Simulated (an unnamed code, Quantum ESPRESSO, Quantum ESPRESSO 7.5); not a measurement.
# Conductance against width: MgO(001) barriers between Pt(100) leads

Wanted: T at the Fermi level along a series, and its decay constant, for MgO(001) barriers between Pt(100) leads.

Calculated with Quantum ESPRESSO 7.5; plane-wave DFT, PBE, GBRV ultrasoft pseudopotentials (cross-check by the unnamed code with PAW datasets).

## (1) The structure

The cell holds 19 atoms: 17 Pt, 1 O and 1 Mg. Cell: a = 2.807 Å, b = 2.807 Å, c = 36.160 Å, α = 90.0°, β = 90.0°, γ = 90.0°. It derives from MgO. Regions: left lead, 8 atoms (8 Pt); channel, 3 atoms (1 O, 1 Mg and 1 Pt); right lead, 8 atoms (8 Pt). The structure is stacked along c, and the current runs across the ab planes.

## (2) Ground state, 1 layer

One periodic cell holds a stretch of lead, the junction and more lead; the atoms stay as built.

The input, j0.scf.in:

```
&control
  prefix = 'j0.scf'
  outdir = './out'
  pseudo_dir = './pseudo'
  calculation = 'scf'
  tprnfor = .true.
/
&system
  ibrav = 0
  nat = 19
  ntyp = 3
  ecutwfc = 40
  ecutrho = 200
  occupations = 'smearing'
  smearing = 'mv'
  degauss = 0.01
/
&electrons
  conv_thr = 1e-07
  mixing_beta = 0.25
  electron_maxstep = 120
  mixing_mode = 'local-TF'
/
ATOMIC_SPECIES
  Pt  195.0840  pt_pbe_v1.4.uspp.F.UPF
  O   15.9990  o_pbe_v1.2.uspp.F.UPF
  Mg  24.3050  mg_pbe_v1.4.uspp.F.UPF
CELL_PARAMETERS angstrom
  2.80721392131059 0.00000000000000 0.00000000000000
  0.00000000000000 2.80721392131059 0.00000000000000
  0.00000000000000 0.00000000000000 36.16000000000000
ATOMIC_POSITIONS crystal
  Pt  0.000000000000 0.000000000000 0.000000000000
  Pt  0.500000000000 0.500000000000 0.054894911504
  Pt  0.000000000000 0.000000000000 0.109789823009
  Pt  0.500000000000 0.500000000000 0.164684734513
  Pt  0.000000000000 0.000000000000 0.219579646018
  Pt  0.500000000000 0.500000000000 0.274474557522
  Pt  0.000000000000 0.000000000000 0.329369469027
  Pt  0.500000000000 0.500000000000 0.384264380531
  O   0.500000000000 0.500000000000 0.445105088496
  Mg  0.000000000000 0.000000000000 0.445105088496
  Pt  0.500000000000 0.500000000000 0.505945796460
  Pt  0.000000000000 0.000000000000 0.560840707965
  Pt  0.500000000000 0.500000000000 0.615735619469
  Pt  0.000000000000 0.000000000000 0.670630530973
  Pt  0.500000000000 0.500000000000 0.725525442478
  Pt  0.000000000000 0.000000000000 0.780420353982
  Pt  0.500000000000 0.500000000000 0.835315265487
  Pt  0.000000000000 0.000000000000 0.890210176991
  Pt  0.500000000000 0.500000000000 0.945105088496
K_POINTS automatic
  8 8 1 0 0 0
```

Launch:

```
OMP_NUM_THREADS=1 mpirun -n 4 pw.x -nk 4 -in j0.scf.in > j0.scf.out
```

Log:

```text
Program PWSCF v.7.5 starts
[citation notice left out]

     Parallel version (MPI & OpenMP), running on       4 processor cores
     Number of MPI processes:                 4
     Threads/MPI process:                     1

     MPI processes distributed on     1 nodes
[...]
Current dimensions of program PWSCF are:
     Max number of different atomic species (ntypx) = 10
     Max number of k-points (npk) =  40000
     Max angular momentum in pseudopotentials (lmaxx) =  4
     Message from routine setup:
     using ibrav=0 with symmetry is DISCOURAGED, use correct ibrav instead

     K-points division:     npool     =       4
     Subspace diagonalization in iterative solution of the eigenvalue problem:
     a serial algorithm will be used

     G-vector sticks info
     --------------------
     sticks:   dense  smooth     PW     G-vecs:    dense   smooth      PW
     Sum         437     357    113                91583    65759   11827

     Using Slab Decomposition

     bravais-lattice index     =            0
     lattice parameter (alat)  =       5.3049  a.u.
     unit-cell volume          =    1922.9856 (a.u.)^3
     number of atoms/cell      =           19
     number of atomic types    =            3
     number of electrons       =       288.00
     number of Kohn-Sham states=          173
     kinetic-energy cutoff     =      40.0000  Ry
     charge density cutoff     =     200.0000  Ry
     scf convergence threshold =      1.0E-07
     mixing beta               =       0.2500
     number of iterations used =            8  local-TF  mixing
     Exchange-correlation=  SLA  PW   PBX  PBC
                           (   1   4   3   4   0   0   0)

     celldm(1)=   5.304865  celldm(2)=   0.000000  celldm(3)=   0.000000
     celldm(4)=   0.000000  celldm(5)=   0.000000  celldm(6)=   0.000000

     crystal axes: (cart. coord. in units of alat)
               a(1) = (   1.000000   0.000000   0.000000 )
               a(2) = (   0.000000   1.000000   0.000000 )
               a(3) = (   0.000000   0.000000  12.881099 )

     reciprocal axes: (cart. coord. in units 2 pi/alat)
               b(1) = (  1.000000  0.000000  0.000000 )
               b(2) = (  0.000000  1.000000  0.000000 )
               b(3) = (  0.000000  0.000000  0.077633 )

     PseudoPot. # 1 for Pt read from file:
     ./pseudo/pt_pbe_v1.4.uspp.F.UPF
     Pseudo is Ultrasoft + core correction, Zval = 16.0
     Generated by new atomic code, or converted to UPF format
     Using radial grid of  985 points,  6 beta functions with:
                l(1) =   0
                l(2) =   0
                l(3) =   1
                l(4) =   1
                l(5) =   2
                l(6) =   2
     Q(r) pseudized with  8 coefficients,  rinner =    1.300   1.300   1.300
                                                       1.300   1.300

     PseudoPot. # 2 for O  read from file:
     ./pseudo/o_pbe_v1.2.uspp.F.UPF
     Pseudo is Ultrasoft + core correction, Zval =  6.0
     Generated by new atomic code, or converted to UPF format
     Using radial grid of  737 points,  5 beta functions with:
                l(1) =   0
                l(2) =   0
                l(3) =   1
                l(4) =   1
                l(5) =   2
     Q(r) pseudized with  8 coefficients,  rinner =    0.900   0.900   0.900
                                                       0.900   0.900

     PseudoPot. # 3 for Mg read from file:
     ./pseudo/mg_pbe_v1.4.uspp.F.UPF
     Pseudo is Ultrasoft, Zval = 10.0
     Generated by new atomic code, or converted to UPF format
     Using radial grid of  821 points,  7 beta functions with:
                l(1) =   0
                l(2) =   0
                l(3) =   0
                l(4) =   1
                l(5) =   1
                l(6) =   2
                l(7) =   2
     Q(r) pseudized with  8 coefficients,  rinner =    1.200   1.200   1.200
                                                       1.200   1.200

     atomic species   valence    mass     pseudopotential
     Pt               16.00   195.08400     Pt( 1.00)
     O                 6.00    15.99900     O ( 1.00)
     Mg               10.00    24.30500     Mg( 1.00)

      8 Sym. Ops. (no inversion) found

   Cartesian axes

     site n.     atom                  positions (alat units)
         1        Pt     tau(   1) = (   0.0000000   0.0000000   0.0000000  )
         2        Pt     tau(   2) = (   0.5000000   0.5000000   0.7071068  )
         3        Pt     tau(   3) = (   0.0000000   0.0000000   1.4142136  )
         4        Pt     tau(   4) = (   0.5000000   0.5000000   2.1213203  )
         5        Pt     tau(   5) = (   0.0000000   0.0000000   2.8284271  )
         6        Pt     tau(   6) = (   0.5000000   0.5000000   3.5355339  )
         7        Pt     tau(   7) = (   0.0000000   0.0000000   4.2426407  )
         8        Pt     tau(   8) = (   0.5000000   0.5000000   4.9497475  )
         9        O      tau(   9) = (   0.5000000   0.5000000   5.7334426  )
        10        Mg     tau(  10) = (   0.0000000   0.0000000   5.7334426  )
        11        Pt     tau(  11) = (   0.5000000   0.5000000   6.5171378  )
        12        Pt     tau(  12) = (   0.0000000   0.0000000   7.2242446  )
        13        Pt     tau(  13) = (   0.5000000   0.5000000   7.9313514  )
        14        Pt     tau(  14) = (   0.0000000   0.0000000   8.6384582  )
        15        Pt     tau(  15) = (   0.5000000   0.5000000   9.3455649  )
        16        Pt     tau(  16) = (   0.0000000   0.0000000  10.0526717  )
        17        Pt     tau(  17) = (   0.5000000   0.5000000  10.7597785  )
        18        Pt     tau(  18) = (   0.0000000   0.0000000  11.4668853  )
        19        Pt     tau(  19) = (   0.5000000   0.5000000  12.1739921  )

     number of k points=    15  Marzari-Vanderbilt smearing, width (Ry)=  0.0100
                       cart. coord. in units 2pi/alat
        k(    1) = (   0.0000000   0.0000000   0.0000000), wk =   0.0312500
        k(    2) = (   0.0000000   0.1250000   0.0000000), wk =   0.1250000
        k(    3) = (   0.0000000   0.2500000   0.0000000), wk =   0.1250000
        k(    4) = (   0.0000000   0.3750000   0.0000000), wk =   0.1250000
        k(    5) = (   0.0000000  -0.5000000   0.0000000), wk =   0.0625000
        k(    6) = (   0.1250000   0.1250000   0.0000000), wk =   0.1250000
        k(    7) = (   0.1250000   0.2500000   0.0000000), wk =   0.2500000
        k(    8) = (   0.1250000   0.3750000   0.0000000), wk =   0.2500000
[...]
19.5562  19.6025  19.6285  19.7820  19.9265  20.2233  20.2280  20.2671
    20.3462  20.5910  20.5943  20.6788  20.6910  20.7869  20.8159  20.8532
    20.8542  21.3362  21.4199  22.7909  22.9160  24.4576  24.5917  26.0941
    26.1656  26.5309  26.8105  27.1321  27.2808  27.5185  28.1062  28.6237
    29.2567  29.9397  30.0248  30.4955  31.3012

          k = 0.0000 0.3750 0.0000 (  8208 PWs)   bands (ev):

   -54.2724 -32.1433 -32.1419 -32.1390 -32.1356 -32.1254 -32.1239 -32.0974
   -32.0957 -32.0692 -32.0671 -32.0475 -32.0333 -32.0106 -32.0093 -31.9930
   -31.9806 -31.9577 -31.9376 -31.9116 -31.8895 -31.8683 -31.8658 -31.8573
   -31.8570 -31.8570 -31.8514 -31.8445 -31.8444 -31.8388 -31.8363 -31.8284
   -31.8253 -31.8244 -31.8229 -31.8180 -31.8157 -31.8147 -31.8138 -31.8097
   -31.8041 -31.7953 -31.7860 -31.7847 -31.7296 -31.7292 -31.7077 -31.7077
   -31.6939 -31.6938 -31.5434 -31.5433 -21.0981 -21.0843 -21.0098   0.9592
    13.1259  13.3023  13.7138  13.7157  13.7598  13.7663  13.8340  13.8556
    13.9017  13.9699  14.0937  14.2939  14.4120  14.7141  14.8234  15.1272
    15.2319  15.3956  15.4288  16.2730  16.2822  16.3348  16.3412  16.4440
    16.4483  16.5188  16.5824  16.7035  16.7561  16.8436  16.9672  17.0614
    17.0769  17.1424  17.1740  17.2276  17.2298  17.2511  17.2522  17.2693
    17.2833  17.3043  17.3170  17.3201  17.3209  17.3412  17.4292  17.4404
    17.5315  17.5364  17.5882  17.5940  17.6933  17.7725  17.7801  17.8071
    17.9847  17.9914  18.0761  18.1630  18.2144  18.2649  18.2677  18.3873
    18.4550  18.4610  18.6087  18.6381  18.6845  18.7007  18.7798  18.9330
    19.1060  19.1509  19.4874  19.6539  19.9420  19.9966  20.1358  20.1374
    20.2126  20.3269  20.3507  20.4035  20.4363  20.5164  20.5367  20.5405
    20.6449  20.6724  20.6836  20.7061  20.7589  20.7598  20.7728  20.8571
    20.8672  21.9267  22.2913  23.4634  23.9188  24.3551  24.4437  24.5634
    24.5911  25.3085  26.2123  26.2698  26.3850  26.8064  27.1087  27.5819
    27.8775  28.2527  28.3945  28.8418  29.5539

          k = 0.0000-0.5000 0.0000 (  8202 PWs)   bands (ev):

   -54.2714 -32.1670 -32.1646 -32.1628 -32.1582 -32.1500 -32.1455 -32.1205
   -32.1200 -32.0954 -32.0896 -32.0738 -32.0643 -32.0542 -32.0193 -32.0174
   -31.9408 -31.9289 -31.9289 -31.9088 -31.9074 -31.8884 -31.8777 -31.8682
   -31.8661 -31.8573 -31.8566 -31.8417 -31.8417 -31.8350 -31.8347 -31.8249
   -31.8233 -31.8186 -31.8186 -31.8179 -31.8179 -31.8140 -31.8140 -31.8127
   -31.8101 -31.8100 -31.8029 -31.8029 -31.7308 -31.7302 -31.7149 -31.7148
   -31.7058 -31.7058 -31.5422 -31.5421 -21.1114 -21.0831 -21.0080   1.0820
    12.7313  13.5046  13.7967  13.7983  13.8838  13.8989  14.0016  14.0147
    14.2191  14.2521  14.3924  14.4325  14.6960  14.7582  14.8700  14.9767
    15.1229  15.3942  15.5686  16.3536  16.4486  16.4813  16.6377  16.6429
    16.6674  16.7615  16.7661  16.7708  16.8483  16.8551  16.8777  16.8834
    16.9680  16.9741  16.9998  17.0128  17.0228  17.0739  17.0789  17.0830
    17.1139  17.1149  17.1838  17.1892  17.2472  17.2933  17.2979  17.3511
    17.4573  17.4807  17.6380  17.6478  17.6534  17.8293  17.8606  17.8876
    18.0248  18.0436  18.0946  18.2186  18.2540  18.3488  18.4065  18.6336
    18.8814  19.0429  19.1208  19.2123  19.3398  19.3642  19.4693  19.4971
    19.6980  19.7540  19.8802  19.9770  20.0338  20.0392  20.1091  20.2888
    20.3639  20.4751  20.4834  20.5884  20.6299  20.6595  20.6748  20.7194
    20.7203  21.0866  21.2893  21.5051  21.5983  21.8483  21.9999  22.1393
    22.1689  22.3005  22.3771  22.4197  22.4351  22.4675  22.5034  22.5055
    22.5176  24.7202  26.2490  26.3741  26.4074  26.6215  26.9764  27.0213
    27.2638  27.5765  28.2312  28.2655  28.6970

          k = 0.1250 0.1250 0.0000 (  8293 PWs)   bands (ev):

   -54.2762 -32.1224 -32.1208 -32.1120 -32.0877 -32.0683 -32.0475 -32.0212
   -31.9954 -31.9670 -31.9447 -31.9433 -31.9401 -31.9351 -31.9177 -31.9147
   -31.9088 -31.9049 -31.8991 -31.8961 -31.8897 -31.8836 -31.8761 -31.8679
   -31.8657 -31.8551 -31.8504 -31.8443 -31.8379 -31.8343 -31.8284 -31.8245
   -31.8194 -31.8126 -31.8037 -31.8010 -31.7862 -31.7839 -31.7792 -31.7773
   -31.7766 -31.7717 -31.7542 -31.7541 -31.7463 -31.7463 -31.6981 -31.6979
   -31.5789 -31.5789 -31.5780 -31.5780 -21.0888 -21.0330 -21.0303   0.5166
    11.7433  11.8233  12.0546  12.1588  12.6422  12.6725  13.3854  13.4069
    14.1668  14.2118  14.6111  14.6678  14.7299  14.7557  14.7826  14.8619
    14.8847  14.9930  15.0134  15.0381  15.1135  15.2216  15.3464  15.4853
    15.6314  15.7872  15.8032  15.8321  15.9874  16.1478  16.3145  16.4574
    16.5708  16.6339  16.6588  16.6625  17.0762  17.0771  17.2157  17.2534
    17.2552  17.4304  17.4669  17.4681  17.5511  17.5511  17.5522  17.5644
    17.5673  17.5816  17.6083  17.6577  17.6724  17.7596  17.8625  17.9995
    18.1641  18.2810  18.2834  18.5066  18.5281  18.5372  18.6009  18.6395
    18.6667  18.6793  18.6918  18.7016  18.7355  18.7947  18.8463  18.9787
    19.1762  19.2597  19.3753  19.3916  19.3949  19.4166  19.4495  19.5572
    19.7097  19.7344  19.8434  19.8793  19.9150  19.9462  19.9668  20.0141
    20.1323  20.1355  20.1941  20.5475  20.6328  20.6386  20.7500  21.0051
    21.1208  21.3060  21.3180  22.2451  22.2483  23.4910  23.4931  24.7698
    24.9321  25.8628  28.3021  29.0509  29.2537  30.3892  30.4469  30.6140
    31.3392  31.4444  31.7265  31.7949  32.0182

[...]
the Fermi energy is    20.7040 ev

!    total energy              =   -3739.51823702 Ry
     estimated scf accuracy    <       0.00000004 Ry
     smearing contrib. (-TS)   =      -0.00185311 Ry
     internal energy E=F+TS    =   -3739.51638391 Ry

     The total energy is F=E-TS. E is the sum of the following terms:
     one-electron contribution =    -529.76399691 Ry
     hartree contribution      =     506.55701022 Ry
     xc contribution           =    -991.71074244 Ry
     ewald contribution        =   -2724.59865478 Ry

     convergence has been achieved in  25 iterations

     negative rho (up, down):  3.076E+00 0.000E+00

     Forces acting on atoms (cartesian axes, Ry/au):

     atom    1 type  1   force =     0.00000000    0.00000000    0.00028617
     atom    2 type  1   force =     0.00000000    0.00000000   -0.00102146
     atom    3 type  1   force =     0.00000000    0.00000000   -0.00004566
     atom    4 type  1   force =     0.00000000    0.00000000    0.00107450
     atom    5 type  1   force =     0.00000000    0.00000000    0.00155580
     atom    6 type  1   force =     0.00000000    0.00000000   -0.00032682
     atom    7 type  1   force =     0.00000000    0.00000000   -0.01228472
     atom    8 type  1   force =     0.00000000    0.00000000   -0.04989026
     atom    9 type  2   force =     0.00000000    0.00000000   -0.00000323
     atom   10 type  3   force =     0.00000000    0.00000000   -0.00000060
     atom   11 type  1   force =     0.00000000    0.00000000    0.04988604
     atom   12 type  1   force =     0.00000000    0.00000000    0.01228651
     atom   13 type  1   force =     0.00000000    0.00000000    0.00032462
     atom   14 type  1   force =     0.00000000    0.00000000   -0.00155442
     atom   15 type  1   force =     0.00000000    0.00000000   -0.00107328
     atom   16 type  1   force =     0.00000000    0.00000000    0.00004653
     atom   17 type  1   force =     0.00000000    0.00000000    0.00102524
     atom   18 type  1   force =     0.00000000    0.00000000   -0.00028721
     atom   19 type  1   force =     0.00000000    0.00000000    0.00000225

     Total force =     0.072727     Total SCF correction =     0.001537

[...]
=------------------------------------------------------------------------------=
   JOB DONE.
=------------------------------------------------------------------------------=
```

Elapsed: 5.9 min, on 4 MPI ranks of Arm Neoverse V2, shared host; peak memory 1.6 GiB; 24 min of CPU time.

This step gave:

| Item | Value |
| --- | --- |
| free energy | -50878.7376 eV |
| Fermi energy | 20.70 eV |

The run needed 25 iterations to bring the estimated error under 1e-07 Ry; the largest force on any atom, held or free, is 1.28 eV/Å.

(Continued in part 2 of 4.)

[Logs are printed without paths, hosts, clocks, repeated set-up lines and the standing remarks that a program may print on its own settings, such as how far it seeks lower states.]

[Hosts, paths, dates, database ids (printed as entryN), source tags and the programs' standing remarks are cut or masked in the printed files.]

[Maps of the electrostatic potential energy from the unnamed code leave out the sawtooth potential of an applied field or a dipole correction, so their vacuum need not be flat; planar profiles and work functions include it.]
